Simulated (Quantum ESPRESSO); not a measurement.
# Thickness dependence of 2H-WTe2, part 3 of 8

Wanted: polarisability and band edges of 2H-WTe2, layer by layer.

Quantum ESPRESSO 7.5; plane-wave DFT, PBE, GBRV ultrasoft pseudopotentials.

So far. Step 2 (Variable-cell relaxation, 1 layer):  The last row is no step: it is a fresh SCF in the final cell with a new plane-wave basis, +1 meV from the row before. Step 3 (SCF with pw.x, 1 layer: no field): The run needed 13 iterations to bring the estimated error under 1e-09 Ry; the largest force on any atom, held or free, is 0.14 eV/Å.

**6. Self-consistent run, 1 layer: field −0.1 V/Å**

The field is reversed. With a mirror plane this checks symmetry and convergence alone; for a polar sheet it tests linearity.

n1.f2.in

```
&control
  prefix = 'n1.f2'
  outdir = './out'
  pseudo_dir = './pseudo'
  calculation = 'scf'
  tprnfor = .true.
  tefield = .true.
  dipfield = .true.
/
&system
  ibrav = 0
  nat = 3
  ntyp = 2
  ecutwfc = 40
  ecutrho = 200
  occupations = 'smearing'
  smearing = 'fd'
  degauss = 0.004
  edir = 3
  emaxpos = 0.97
  eopreg = 0.04
  eamp = -0.00194469
  nbnd = 17
/
&electrons
  conv_thr = 1e-09
  mixing_beta = 0.4
  electron_maxstep = 120
  mixing_mode = 'plain'
  startingpot = 'file'
/
ATOMIC_SPECIES
  Te  127.6000  te_pbe_v1.uspp.F.UPF
  W   183.8400  w_pbe_v1.2.uspp.F.UPF
CELL_PARAMETERS angstrom
  3.52284876700000 0.00000000000000 0.00000000000000
  -1.76142438400000 3.05087652600000 0.00000000000000
  0.00000000000000 0.00000000000000 20.98363184400000
ATOMIC_POSITIONS crystal
  Te  0.333333333300 0.666666666700 0.412890705700
  W   0.000000000000 0.000000000000 0.500000000000
  Te  0.333333333300 0.666666666700 0.587109294300
K_POINTS automatic
  12 12 1 0 0 0
```

Launch:

```bash
$ cp -r out/n1.f0.save out/n1.f2.save
$ OMP_NUM_THREADS=1 mpirun -n 8 pw.x -nk 8 -in n1.f2.in > n1.f2.out
```

The program printed:

```text
[banner, memory and clock lines left out]
Program PWSCF v.7.5 starts
[citation notice left out]

[...]
bravais-lattice index     =            0
     lattice parameter (alat)  =       6.6572  a.u.
     unit-cell volume          =    1521.9342 (a.u.)^3
     number of atoms/cell      =            3
     number of atomic types    =            2
     number of electrons       =        26.00
     number of Kohn-Sham states=           17
     kinetic-energy cutoff     =      40.0000  Ry
     charge density cutoff     =     200.0000  Ry
     scf convergence threshold =      1.0E-09
     mixing beta               =       0.4000
     number of iterations used =            8  plain     mixing
     Exchange-correlation= SLA  PW   PBE  PBE
                           (   1   4   3   4   0   0   0)

[...]
PseudoPot. # 1 for Te read from file:
     ./pseudo/te_pbe_v1.uspp.F.UPF
     Pseudo is Ultrasoft + core correction, Zval =  6.0
     Generated by new atomic code, or converted to UPF format
     Using radial grid of  891 points,  5 beta functions with:
                l(1) =   0
                l(2) =   0
                l(3) =   1
                l(4) =   1
                l(5) =   2
     Q(r) pseudized with  6 coefficients,  rinner =    1.800   1.800   1.800
                                                       1.800   1.800

     PseudoPot. # 2 for W  read from file:
     ./pseudo/w_pbe_v1.2.uspp.F.UPF
     Pseudo is Ultrasoft + core correction, Zval = 14.0
     Generated by new atomic code, or converted to UPF format
     Using radial grid of  923 points,  8 beta functions with:
                l(1) =   0
                l(2) =   0
                l(3) =   0
                l(4) =   1
                l(5) =   1
                l(6) =   2
                l(7) =   2
                l(8) =   3
     Q(r) pseudized with  6 coefficients,  rinner =    1.350   1.350   1.350
                                                       1.350   1.350   1.350
                                                       1.350

     atomic species   valence    mass     pseudopotential
     Te                6.00   127.60000     Te( 1.00)
     W                14.00   183.84000     W ( 1.00)

     No symmetry found

[...]
number of k points=    74  Fermi-Dirac smearing, width (Ry)=  0.0040
[...]
Dense  grid:    72509 G-vectors     FFT dimensions: (  30,  30, 180)

     Smooth grid:    52185 G-vectors     FFT dimensions: (  27,  27, 160)

     The initial density is read from file :
     ./out/n1.f2.save/charge-density

     negative rho (up, down):  6.907E-02 0.000E+00

     Adding external electric field

     Computed dipole along edir(3) :
        Dipole                0.0001 Ry au,          0.0002 Debye
        Dipole field          0.0000 Ry au,

        E field amplitude [Ha a.u.]: -1.9447E-03
        Potential amp.       -0.1481 Ry
        Total length         38.0672 bohr

     Starting wfcs are   21 randomized atomic wfcs

     per-process dynamical memory:    63.6 Mb

     Self-consistent Calculation

     iteration #  1     ecut=    40.00 Ry     beta= 0.40
     Davidson diagonalization with overlap
     c_bands:  1 eigenvalues not converged
     ethr =  1.00E-05,  avg # of iterations = 13.9

     negative rho (up, down):  6.916E-02 0.000E+00

     Adding external electric field

     Computed dipole along edir(3) :
        Dipole               -0.2854 Ry au,         -0.7255 Debye
        Dipole field         -0.0024 Ry au,

        E field amplitude [Ha a.u.]: -1.9447E-03
        Potential amp.        0.0314 Ry
        Total length         38.0672 bohr

     total energy              =    -212.13263891 Ry
     estimated scf accuracy    <       0.01534772 Ry

     iteration #  2     ecut=    40.00 Ry     beta= 0.40
[...]
negative rho (up, down):  6.916E-02 0.000E+00

[...]
Dipole               -0.0688 Ry au,         -0.1748 Debye
[...]
E field amplitude [Ha a.u.]: -1.9447E-03
[...]
total energy              =    -212.12462462 Ry
     estimated scf accuracy    <       0.22418127 Ry

     iteration #  3     ecut=    40.00 Ry     beta= 0.40
[...]
negative rho (up, down):  6.916E-02 0.000E+00

[...]
Dipole               -0.0662 Ry au,         -0.1682 Debye
[...]
E field amplitude [Ha a.u.]: -1.9447E-03
[...]
total energy              =    -212.14096564 Ry
     estimated scf accuracy    <       0.00009606 Ry

     iteration #  4     ecut=    40.00 Ry     beta= 0.40
[...]
negative rho (up, down):  6.915E-02 0.000E+00

[...]
Dipole               -0.0688 Ry au,         -0.1748 Debye
[...]
E field amplitude [Ha a.u.]: -1.9447E-03
[...]
total energy              =    -212.14103611 Ry
     estimated scf accuracy    <       0.00004240 Ry

     iteration #  5     ecut=    40.00 Ry     beta= 0.40
[...]
negative rho (up, down):  6.913E-02 0.000E+00

[...]
Dipole               -0.0711 Ry au,         -0.1806 Debye
[...]
E field amplitude [Ha a.u.]: -1.9447E-03
[...]
total energy              =    -212.14103697 Ry
     estimated scf accuracy    <       0.00001069 Ry

     iteration #  6     ecut=    40.00 Ry     beta= 0.40
[...]
negative rho (up, down):  6.910E-02 0.000E+00

[...]
Dipole               -0.0712 Ry au,         -0.1809 Debye
[...]
E field amplitude [Ha a.u.]: -1.9447E-03
[...]
total energy              =    -212.14103841 Ry
     estimated scf accuracy    <       0.00000022 Ry

     iteration #  7     ecut=    40.00 Ry     beta= 0.40
[...]
negative rho (up, down):  6.909E-02 0.000E+00

[...]
Dipole               -0.0711 Ry au,         -0.1808 Debye
[...]
E field amplitude [Ha a.u.]: -1.9447E-03
[...]
total energy              =    -212.14103864 Ry
     estimated scf accuracy    <       0.00000003 Ry

     iteration #  8     ecut=    40.00 Ry     beta= 0.40
[...]
negative rho (up, down):  6.907E-02 0.000E+00

[...]
Dipole               -0.0712 Ry au,         -0.1811 Debye
[...]
E field amplitude [Ha a.u.]: -1.9447E-03
[...]
total energy              =    -212.14103864 Ry
     estimated scf accuracy    <       0.00000002 Ry

     iteration #  9     ecut=    40.00 Ry     beta= 0.40
[...]
negative rho (up, down):  6.907E-02 0.000E+00

[...]
Dipole               -0.0712 Ry au,         -0.1811 Debye
[...]
E field amplitude [Ha a.u.]: -1.9447E-03
[...]
total energy              =    -212.14103865 Ry
     estimated scf accuracy    <          2.2E-09 Ry

     iteration # 10     ecut=    40.00 Ry     beta= 0.40
[...]
negative rho (up, down):  6.907E-02 0.000E+00

[...]
Dipole               -0.0712 Ry au,         -0.1810 Debye
[...]
E field amplitude [Ha a.u.]: -1.9447E-03
[...]
total energy              =    -212.14103865 Ry
     estimated scf accuracy    <          1.0E-09 Ry

     iteration # 11     ecut=    40.00 Ry     beta= 0.40
[...]
negative rho (up, down):  6.907E-02 0.000E+00

[...]
Dipole               -0.0712 Ry au,         -0.1810 Debye
[...]
E field amplitude [Ha a.u.]: -1.9447E-03
[...]
End of self-consistent calculation

          k = 0.0000 0.0000 0.0000 (  6571 PWs)   bands (ev):

   -73.6362 -37.8552 -37.7864 -37.7864 -12.7582 -11.6223  -5.3379  -1.7615
    -1.3960  -1.3960  -0.4823  -0.4823  -0.2354   3.4852   3.4852   3.7265
     3.7265

          k = 0.0000 0.0962 0.0000 (  6531 PWs)   bands (ev):

   -73.6359 -37.8535 -37.7934 -37.7879 -12.6552 -11.5538  -5.2186  -1.8857
    -1.6740  -1.3111  -0.6345  -0.5134  -0.2364   3.1071   3.1297   3.5212
     3.6068

[...]
the Fermi energy is     0.9593 ev

!    total energy              =    -212.14103865 Ry
     estimated scf accuracy    <          1.1E-11 Ry
     smearing contrib. (-TS)   =      -0.00000010 Ry
     internal energy E=F+TS    =    -212.14103855 Ry

     The total energy is F=E-TS. E is the sum of the following terms:
     one-electron contribution =    -920.19291396 Ry
     hartree contribution      =     460.43197693 Ry
     xc contribution           =     -70.18240598 Ry
     ewald contribution        =     317.80253955 Ry
     electric field correction =      -0.00023509 Ry

     convergence has been achieved in  11 iterations

     negative rho (up, down):  6.907E-02 0.000E+00

     Forces acting on atoms (cartesian axes, Ry/au):

     atom    1 type  1   force =    -0.00000001    0.00000000   -0.00565046
     atom    2 type  2   force =     0.00000002   -0.00000000    0.00050855
     atom    3 type  1   force =    -0.00000002   -0.00000000    0.00514191

     Total force =     0.007657     Total SCF correction =     0.000016

[...]
```

The job ended after 30 s (8 MPI ranks of Arm Neoverse V1, shared host; peak memory 1.2 GiB; 4 min of CPU time).

Read from the output:

```
Fermi energy                         : 0.9593 eV
dipole along the normal              : -0.03768 e·Å
valence top, on the run's zero       : 0.3899 eV
conduction bottom, on the run's zero : 1.556 eV
```

**7. Electrostatic potential, 1 layer**

n1.f1.pot.in

```
&inputpp
  prefix = 'n1.f1'
  outdir = './out'
  filplot = 'n1.f1.pot.dat'
  plot_num = 11
/
```

Launch:

```bash
$ OMP_NUM_THREADS=1 mpirun -n 8 pp.x -in n1.f1.pot.in > n1.f1.pot.out
```

Elapsed: 0.99 s, on 8 MPI ranks; peak memory 0.1 GiB.

Read from the output:

```
slope of the potential above                                          : 0.1001 eV/Å
upper vacuum line continued to the top atoms, over the valence top    : 4.470 eV
slope of the potential below                                          : 0.09990 eV/Å
lower vacuum line continued to the bottom atoms, over the valence top : 4.738 eV
```

The slope in the vacuum is 0.100 eV/Å for an applied 0.10 V/Å, as it should be.

[end of part 3 of 8]

[Logs are printed without paths, hosts, clocks, repeated set-up lines and the standing remarks that a program may print on its own settings, such as how far it seeks lower states.]

[Hosts, paths, dates, database ids (printed as entryN), source tags and the programs' standing remarks are cut or masked in the printed files.]

[Maps of the electrostatic potential energy from the unnamed code leave out the sawtooth potential of an applied field or a dipole correction, so their vacuum need not be flat; planar profiles and work functions include it.]
